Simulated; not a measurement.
# PtS2 (1T monolayer): band gap by G0W0 on PBEsol

How far does one-shot GW move the PBEsol gap of PtS2 (1T monolayer)?

Calculated with an electronic-structure code; PBEsol, then G0W0 on it, plane waves, PAW.

Most raw output is cut from this account.

In doubt: masses and optical values from hybrid runs of this build are listed as unsure (in some of the runs), which bears on the screening that GW takes from such a start.

### Step 1. The structure

The cell holds 3 atoms: 1 Pt and 2 S. Its edges and angles: a = 3.621 Å, b = 3.621 Å, c = 33.100 Å, α = 90.0°, β = 90.0°, γ = 120.0°. Vacuum lies along c.

Coordinates:

```cif
data_structure
_symmetry_space_group_name_H-M 'P 1'
_symmetry_Int_Tables_number 1
_cell_length_a 3.6207
_cell_length_b 3.6207
_cell_length_c 33.1000
_cell_angle_alpha 90.000
_cell_angle_beta 90.000
_cell_angle_gamma 120.000
_cell_volume 375.79
loop_
_atom_site_label
_atom_site_type_symbol
_atom_site_fract_x
_atom_site_fract_y
_atom_site_fract_z
_atom_site_occupancy
Pt1 Pt 0.00000 0.00000 0.50000 1
S2 S 0.33333 0.66667 0.54445 1
S3 S 0.66667 0.33333 0.45555 1
```

The start is a generated structure, not a measured one. Spin-orbit coupling is left out unless a step names it. The Coulomb interaction is cut off across the vacuum.

The logs state that the PAW files were generated under PBE.

### Step 2. Relaxation

The structure is relaxed first.

This step: DFT, PBEsol, plane waves, PAW; PAW set soft_1.

input.yaml

```yaml
crystal:
  lattice:
    - [3.6207302, 0.0, 0.0]
    - [-1.8103651, 3.1356443334, 0.0]
    - [0.0, 0.0, 33.1]
  atoms:
    - { symbol: Pt, position: [0.0, 0.0, 0.5] }
    - { symbol: S, position: [0.3333333333, 0.6666666667, 0.5444483495] }
    - { symbol: S, position: [0.6666666667, 0.3333333333, 0.4555516505] }
  periodic: [true, true, false]
kpoints:
  mp_grid: { grid: [6, 6, 1] }
hamiltonian:
  xc: pbesol
  pseudopotentials: { kind: paw, paw: { folder: soft_1 }, xc_functional: pbe }
scf:
  occupations: { method: fermi_dirac, width: 0.02 }
relax:
  f_tol: 0.01
  max_steps: 100
  cell: {}
output:
  write_density: true
  write_potential: true
  elf: true
  volumetric_format: npy
```

On the command line:

```bash
> dft run input.yaml --threads 8 --pin off --max-ram 17510MiB --backend cpu --events-out ev --progress --plain --runs-dir out
```

Elapsed: 3.5 s, on 8 threads of INTEL XEON PLATINUM 8581C at 2.10GHz (Emerald Rapids), shared host; peak memory 0.69 GiB; 20 s of CPU time.

Step by step:

```
step  energy less that of the first step (eV)  largest force component (eV/Å)  volume (Å³)
   1                                   0.0000                          2.9087       375.79
   2                                  -0.9015                          1.0643       369.88
   3                                  -0.9921                          0.5927       356.06
   4                                  -1.0178                          0.0534       359.81
   5                                  -1.0182                          0.0006       358.82
  6*                                  -1.0175                          0.0002       358.82
```

Relaxation steps marked * repeat the geometry before them on a plane-wave basis chosen anew for their cell, so energy and pressure can jump there.

The run keeps the 12 symmetry operations that it works with, so distortions that break them were not tested.

```
cell as run  before  after  change
      a (Å)   3.621  3.538  -2.3 %
      b (Å)   3.621  3.538  -2.3 %
```

The atoms that moved most (Å, along periodic axes as changes of fractional coordinates times the final cell, across vacuum about the mean position):

```
atom     dx     dy      dz  length
  S3  0.000  0.000   0.256   0.256
  S2  0.000  0.000  -0.256   0.256
```

The relaxed structure:

```xyz
3
Lattice="3.5380 0.0000 0.0000 -1.7690 3.0640 0.0000 0.0000 0.0000 33.1000" Properties=species:S:1:pos:R:3
Pt    0.0000    0.0000   16.5500
S     0.0000    2.0427   17.7649
S     1.7690    1.0213   15.3351
```

### Step 3. Bands along the symmetry lines

Levels along a band path and on the mesh show where this functional puts the band edges.

The cell differs from the one that the last finished run ended in (c 33.100 → 28.100 Å).

input.yaml

```yaml
crystal:
  lattice:
    - [3.5379929514, 0.0, 0.0]
    - [-1.7689964757, 3.0639917743, 0.0]
    - [0.0, 0.0, 28.1]
  atoms:
    - { symbol: Pt, position: [0.0, 0.0, 0.5] }
    - { symbol: S, position: [0.3333333333, 0.6666666667, 0.5432342629] }
    - { symbol: S, position: [0.6666666667, 0.3333333333, 0.4567657371] }
  periodic: [true, true, false]
kpoints:
  mp_grid: { grid: [6, 6, 1] }
  band_path:
    path:
      - [0, 0, 0]
      - [0.5, 0, 0]
      - [0.3333333333333, 0.3333333333333, 0]
      - [0, 0, 0]
    npoints: 10
hamiltonian:
  xc: pbesol
  pseudopotentials: { kind: paw, paw: { folder: soft_1 }, xc_functional: pbe }
scf:
  occupations: { method: fermi_dirac, width: 0.02 }
  n_extra_bands: 5
output:
  eigenvalues: true
  forces: true
  stress: true
  write_density: true
  write_potential: true
  elf: true
  volumetric_format: npy
```

It took 1.3 s on 8 threads; peak memory 0.63 GiB; 7 s of CPU time.

Numbers from this step:

- filled bands: 15
- gap: 1.781 eV
- valence top at: k = (0.167, 0.167, 0.000)
- conduction bottom at: k = (0.250, 0.000, 0.000)
- least direct gap: 1.935 eV
- cell height: 28.1 Å
- thickness between outer atoms: 2.430 Å
- ionisation potential (top face): 6.351 eV
- electron affinity (top face): 4.570 eV

Over mesh and path the gap is 1.781 eV, from k = (0.167, 0.167, 0.000) to k = (0.250, 0.000, 0.000). The least direct gap found is 1.935 eV, at k = (0.200, 0.000, 0.000). On the 6×6×1 mesh alone the same run gives 2.061 eV, so that mesh misses an edge of PBEsol: 2.061 − 1.781 = +0.280 eV. The program's warnings for this run: xc potential rough in thin density.

The electronic bands at the labelled points (eV, zero at the top of the highest nominally filled band):

```
  point  band 12  band 13  band 14  band 15  band 16  band 17  band 18  band 19
      Γ    -0.80    -0.72    -0.29    -0.29     3.31     3.31     5.50     5.69
halfway    -2.10    -0.44    -0.43    -0.15     1.78     2.84     6.16     6.85
      M    -2.22    -2.12    -1.75    -1.44     2.90     3.08     5.51     6.62
halfway    -2.37    -2.32    -1.15    -0.80     2.33     2.68     6.26     7.77
      K    -2.60    -2.36    -0.75    -0.75     2.17     2.17     6.96     8.99
halfway    -2.16    -0.84    -0.51     0.00     2.10     2.20     6.94     7.04
      Γ    -0.80    -0.72    -0.29    -0.29     3.31     3.31     5.50     5.69
```

ELF in the ca plane at fractional y = 0.000, with atoms of Pt within 0.2 Å of it. It is the smooth field of the valence electrons, not physical close to the nuclei.

Values, 5 rows by 16 columns, each cell a mean:
```
0.00 0.00 0.00 0.00 0.00 0.00 0.05 0.26 0.52 0.42 0.15 0.02 0.00 0.00 0.00 0.00
0.00 0.00 0.00 0.00 0.00 0.05 0.33 0.50 0.31 0.39 0.48 0.20 0.02 0.00 0.00 0.00
0.00 0.00 0.00 0.00 0.00 0.12 0.55 0.65 0.28 0.46 0.67 0.37 0.04 0.00 0.00 0.00
0.00 0.00 0.00 0.00 0.00 0.03 0.22 0.40 0.35 0.36 0.36 0.12 0.01 0.00 0.00 0.00
0.00 0.00 0.00 0.00 0.00 0.00 0.03 0.27 0.56 0.48 0.14 0.01 0.00 0.00 0.00 0.00
```
Columns run along c (16.0 Å, from fractional 0.19 to 0.76 of the cell), rows up along a (3.5 Å). Atoms in or near the plane, at fractional coordinates: Pt at (0.50, 0.00).

Valence density in the ca plane at fractional y = 0.000, with atoms of Pt within 0.2 Å of it. It is the smooth field of the valence electrons, not physical close to the nuclei.

Ten steps, logarithmic in the rise over the least value, from '0' (0 e/Å³) to '9' (11 e/Å³), each cell a mean:
```
00000000000000000001247998631000000000000000
00000000000000000001235776421100000000000000
00000000000000000011233443322100000000000000
00000000000000000012333222332210000000000000
00000000000000000012332222332210000000000000
00000000000000000012233333332100000000000000
00000000000000000001234554321100000000000000
00000000000000000001246887521000000000000000
00000000000000000001248999631000000000000000
```
Columns run along c (16.0 Å, from fractional 0.19 to 0.76 of the cell), rows up along a (3.5 Å). Atoms in or near the plane, at fractional coordinates: Pt at (0.50, 0.00).

### Step 4. One-shot GW

G0W0 replaces the xc potential by a self-energy built once from the orbitals of the start. Levels are corrected in the window of bands that the input names, at points of the mesh.

This step: G0W0 on PBEsol, plane waves, PAW; PAW set soft_1.

input.yaml, the sections that differ from step 3:

```yaml
kpoints:
  mp_grid: { grid: [6, 6, 1] }
scf:
  occupations: { method: fixed }
  convergence: { dr2_threshold: 1.0e-10 }
gw:
  n_empty_bands: 590
  ecut_chi: 90.0
  qp_bands: [v2, c2]
  qp_kpoints: band_edges
  screening: { model: contour_deformation }
# crystal, hamiltonian: as in step 3
# output: removed
```

Elapsed: 67 s, on 8 threads; peak memory 5.6 GiB.

This step gave:

```yaml
bands_summed: 605
plane_waves_in_the_screening_matrix: 589
q_points_in_the_mesh: 36
g0w0_gap_over_the_corrected_points: 3.152 eV
k_of_the_valence_top: 0.1667, 0.1667, 0
k_of_the_conduction_bottom: 0, 0.1667, 0
starting_gap_on_the_mesh: 2.061 eV
z_at_the_valence_top: 0.7132
z_at_the_conduction_bottom: 0.7290
least_direct_g0w0_gap_over_the_corrected_points: 3.165 eV
```

Over 6 of 7 irreducible mesh points the G0W0 gap is 3.152 eV, from k = (0.167, 0.167, 0.000) to k = (0.000, 0.167, 0.000). The PBEsol gap of this run on the mesh is 2.061 eV. The two states that bound the G0W0 gap lie that far apart at the start, so the correction of the gap is 3.152 − 2.061 = +1.091 eV.

Labels follow the order of the start: v1 is the top filled band, c1 the lowest empty one; levels that stay degenerate share a row, the window can cut a multiplet, doubted levels are not marked in this list, bands outside the window were not corrected, and the list may be a part of the corrected levels. The levels before and after the correction (eV, zero at the valence-band top of each column):

```
           conduction bottom  valence top
Kohn-Sham               2.06         0.00
     G0W0               3.15         0.00
```

```
                        level  occupation  energy (eV)
Kohn-Sham      (0 0.167 0) v2           2       -0.231
Kohn-Sham      (0 0.167 0) v1           2       -0.031
Kohn-Sham      (0 0.167 0) c1           0        2.061
Kohn-Sham      (0 0.167 0) c2           0        2.948
Kohn-Sham  (0.167 0.167 0) v2           2       -0.514
Kohn-Sham  (0.167 0.167 0) v1           2        0.000
Kohn-Sham  (0.167 0.167 0) c1           0        2.101
Kohn-Sham  (0.167 0.167 0) c2           0        2.196
     G0W0      (0 0.167 0) v2           2       -0.190
     G0W0      (0 0.167 0) v1           2       -0.013
     G0W0      (0 0.167 0) c1           0        3.152
     G0W0      (0 0.167 0) c2           0        4.081
     G0W0  (0.167 0.167 0) v2           2       -0.491
     G0W0  (0.167 0.167 0) v1           2        0.000
     G0W0  (0.167 0.167 0) c1           0        3.196
     G0W0  (0.167 0.167 0) c2           0        3.316
```

The parts of the quasiparticle energy for the two states that bound the G0W0 gap, in eV on the run's own scale (QP = start + Σx + Σc − Vxc, with Σc at the quasiparticle energy):

```
             edge                      k  band   start       Σx      Σc      Vxc      Z      QP
      valence top  (0.167, 0.167, 0.000)    15  −6.351  −20.501   2.081  −17.964  0.713  −6.806
conduction bottom  (0.000, 0.167, 0.000)    16  −4.290  −16.156  −2.874  −19.666  0.729  −3.654
```

### Step 5. Spin-orbit coupling in PBEsol

This run has two-component orbitals with spin-orbit coupling.

This step: DFT, PBEsol with spin-orbit coupling, plane waves, PAW; PAW set soft_1.

input.yaml

```yaml
crystal:
  lattice:
    - [3.5379929514, 0.0, 0.0]
    - [-1.7689964757, 3.0639917743, 0.0]
    - [0.0, 0.0, 28.1]
  atoms:
    - { symbol: Pt, position: [0.0, 0.0, 0.5] }
    - { symbol: S, position: [0.3333333333, 0.6666666667, 0.5432342629] }
    - { symbol: S, position: [0.6666666667, 0.3333333333, 0.4567657371] }
  periodic: [true, true, false]
kpoints:
  mp_grid: { grid: [9, 9, 1] }
  band_path:
    path:
      - [0, 0, 0]
      - [0.5, 0, 0]
      - [0.3333333333333, 0.3333333333333, 0]
      - [0, 0, 0]
    npoints: 10
hamiltonian:
  xc: pbesol
  pseudopotentials: { kind: paw_fr, paw: { folder: soft_1 }, xc_functional: pbe }
scf:
  occupations: { method: fixed }
  n_extra_bands: 10
magnetization:
  noncollinear: true
  spin_orbit: true
output:
  eigenvalues: true
  forces: true
  stress: true
```

Wall time 8.5 s (8 threads); peak memory 1.7 GiB; 59 s of CPU time.

Numbers from this step:

```yaml
filled_bands: 30
gap: 1.746 eV
valence_top_at: k = (0.167, 0.167, 0.000)
conduction_bottom_at: k = (0.000, 0.222, 0.000)
least_direct_gap: 1.824 eV
cell_height: 28.1 Å
thickness_between_outer_atoms: 2.430 Å
ionisation_potential_top_face: 6.287 eV
electron_affinity_top_face: 4.541 eV
```

Over mesh and path the gap is 1.746 eV, from k = (0.167, 0.167, 0.000) to k = (0.000, 0.222, 0.000). The least direct gap found is 1.824 eV, at k = (0.000, 0.222, 0.000). On the 9×9×1 mesh alone the same run gives 1.769 eV, so that mesh misses an edge of PBEsol+SOC: 1.769 − 1.746 = +0.023 eV. PBEsol+SOC against PBEsol: 1.746 − 1.781 = −0.035 eV. The runs also differ in mesh (6×6×1 and 9×9×1), and the conduction bottom lies at another k point, so how much of this comes from spin-orbit coupling alone is not known.

### Step 6. Side by side

Each gap is the least one over the points named; times are wall times on shared hosts, not benchmarks. A G0W0 time includes the run's own self-consistent start. Rows marked * are further runs, not shown as steps, whose inputs differ from the G0W0 step on the same start in the columns given; solver thresholds can differ too.

```
       level   mesh       files, cutoff  bands summed, screening                            points  gap (eV)            valence top      conduction bottom  least direct gap (eV)     time
      PBEsol  6×6×1  soft_1 PAW, 420 eV                        -                     mesh and path     1.781  (0.167, 0.167, 0.000)  (0.250, 0.000, 0.000)                  1.935    1.3 s
  PBEsol+SOC  9×9×1  soft_1 PAW, 420 eV                        -                     mesh and path     1.746  (0.167, 0.167, 0.000)  (0.000, 0.222, 0.000)                  1.824    8.5 s
G0W0@PBEsol*  6×6×1  soft_1 PAW, 420 eV               112, 27 eV    6 of 7 irreducible mesh points     3.099  (0.167, 0.167, 0.000)  (0.000, 0.167, 0.000)                  3.143    5.8 s
G0W0@PBEsol*  6×6×1  soft_1 PAW, 420 eV               289, 54 eV    6 of 7 irreducible mesh points     3.112  (0.167, 0.167, 0.000)  (0.000, 0.167, 0.000)                  3.136     16 s
 G0W0@PBEsol  6×6×1  soft_1 PAW, 420 eV               605, 90 eV    6 of 7 irreducible mesh points     3.152  (0.167, 0.167, 0.000)  (0.000, 0.167, 0.000)                  3.165     67 s
G0W0@PBEsol*  6×6×1  soft_1 PAW, 420 eV             1099, 135 eV    6 of 7 irreducible mesh points     3.186  (0.167, 0.167, 0.000)  (0.000, 0.167, 0.000)                  3.192  4.1 min
G0W0@PBEsol*  9×9×1  soft_1 PAW, 420 eV               289, 54 eV  10 of 12 irreducible mesh points     2.839  (0.000, 0.111, 0.000)  (0.000, 0.222, 0.000)                  2.953     62 s
G0W0@PBEsol*  3×3×1  soft_1 PAW, 420 eV               289, 54 eV     all 3 irreducible mesh points     3.616                      Γ  (0.000, 0.333, 0.000)                  3.868    5.2 s
```

### Step 7. What came out

| Item | Value |
| --- | --- |
| PBEsol gap over mesh and path | 1.781 eV, from k = (0.167, 0.167, 0.000) to k = (0.250, 0.000, 0.000) |
| G0W0@PBEsol gap over 6 of 7 irreducible mesh points | 3.152 eV, from k = (0.167, 0.167, 0.000) to k = (0.000, 0.167, 0.000) |
| PBEsol+SOC gap over mesh and path | 1.746 eV |
| GW settings | 6×6×1 mesh, 590 empty bands, screening to 90 eV, PAW set soft_1 files |
| known limits | finite bands, screening cutoff and k mesh; no spin-orbit coupling in G0W0; no spin polarisation; screening cutoff under 40 eV in some runs; crude mesh |

Over 6 of 7 irreducible mesh points the G0W0 gap is 3.152 eV, from k = (0.167, 0.167, 0.000) to k = (0.000, 0.167, 0.000). The PBEsol gap of this run on the mesh is 2.061 eV. The two states that bound the G0W0 gap lie that far apart at the start, so the correction of the gap is 3.152 − 2.061 = +1.091 eV. The valence state moves by −6.806 − (−6.351) = −0.455 eV and the conduction state by −3.654 − (−4.290) = +0.636 eV, on the run's own scale; with 112 bands the edge states move by +0.048 and +1.087 eV, so the split between the edges depends on the bands and cutoff. Over mesh and path, PBEsol puts the conduction bottom at k = (0.250, 0.000, 0.000), where no G0W0 correction was computed. The G0W0 gap over the whole zone is therefore not known from this run; at its settings it can only be equal to or under the 3.152 eV found, and no correction is carried over from another point. For the start itself the gap is 1.781 eV over mesh and path and 2.061 eV on the mesh of the G0W0 run. From 112 bands and 27 eV to 1099 bands and 135 eV the gap moves by 3.186 − 3.099 = +0.087 eV (rung by rung 3.099, 3.112, 3.152, 3.186 eV); bands and screening cutoff rise together, so their parts are not told apart. A line in one over the bands through the two highest rungs gives 3.186 + (3.186 − 3.152) × 605 / (1099 − 605) = 3.228 eV, and through the pair below 3.152 + (3.152 − 3.112) × 289 / (605 − 289) = 3.189 eV. The two differ by 0.039 eV, not under the 0.030 eV asked, so the law does not hold well over these rungs and the limit is not known. With the 9×9×1 mesh in place of the 6×6×1 mesh and all else as in the G0W0@PBEsol row with 289 bands, the gap differs by 2.839 − 3.112 = −0.273 eV, and that of the start by 1.821 − 2.061 = −0.240 eV; an edge lies at another k point, so this need not be the shift of one pair of states. With the 3×3×1 mesh in place of the 6×6×1 mesh and all else as in the G0W0@PBEsol row with 289 bands, the gap differs by 3.616 − 3.112 = +0.504 eV, and that of the start by 2.464 − 2.061 = +0.403 eV; an edge lies at another k point, so this need not be the shift of one pair of states. G0W0 on other starts in this series, not shown as steps and not all at these settings: 3.682 eV on HSE06 (6×6×1, soft_1 PAW, 289 bands, 54 eV). PBEsol+SOC against PBEsol: 1.746 − 1.781 = −0.035 eV. The runs also differ in mesh (6×6×1 and 9×9×1), and the conduction bottom lies at another k point, so how much of this comes from spin-orbit coupling alone is not known. What spin-orbit coupling does to the G0W0 levels was not computed, so no sum with the G0W0 gap is formed. The G0W0 runs are scalar-relativistic. The runs have no spin polarisation, and the cell holds Pt; whether a magnetic state lies lower is not shown here. Where d states form a band edge, one-shot GW is known to depend on its start; the orbital character of the edges was not analysed here. G0W0 is shown with one set of atomic data (soft_1 PAW), so the error from the files is not known here. A screening cutoff under 40 eV is crude: G0W0@PBEsol with 112 bands at 27 eV. The 3×3×1 mesh is crude for this cell: the images of its supercell lie only 11 Å apart.

[Paths, hosts, dates, memory and timing lines, banners, echoed tables and standing remarks are left out of the program output.]

[Logs are printed without paths, hosts, clocks, repeated set-up lines and the standing remarks that a program may print on its own settings, such as how far it seeks lower states.]

[Runs of the session that timed out or met a known fault of the program may be left out.]

[Cells called generated may have been cut or substituted from an entry of the Crystallography Open Database or the Materials Project.]

[Hosts, paths, dates, database ids (printed as entryN), source tags and the programs' standing remarks are cut or masked in the printed files.]
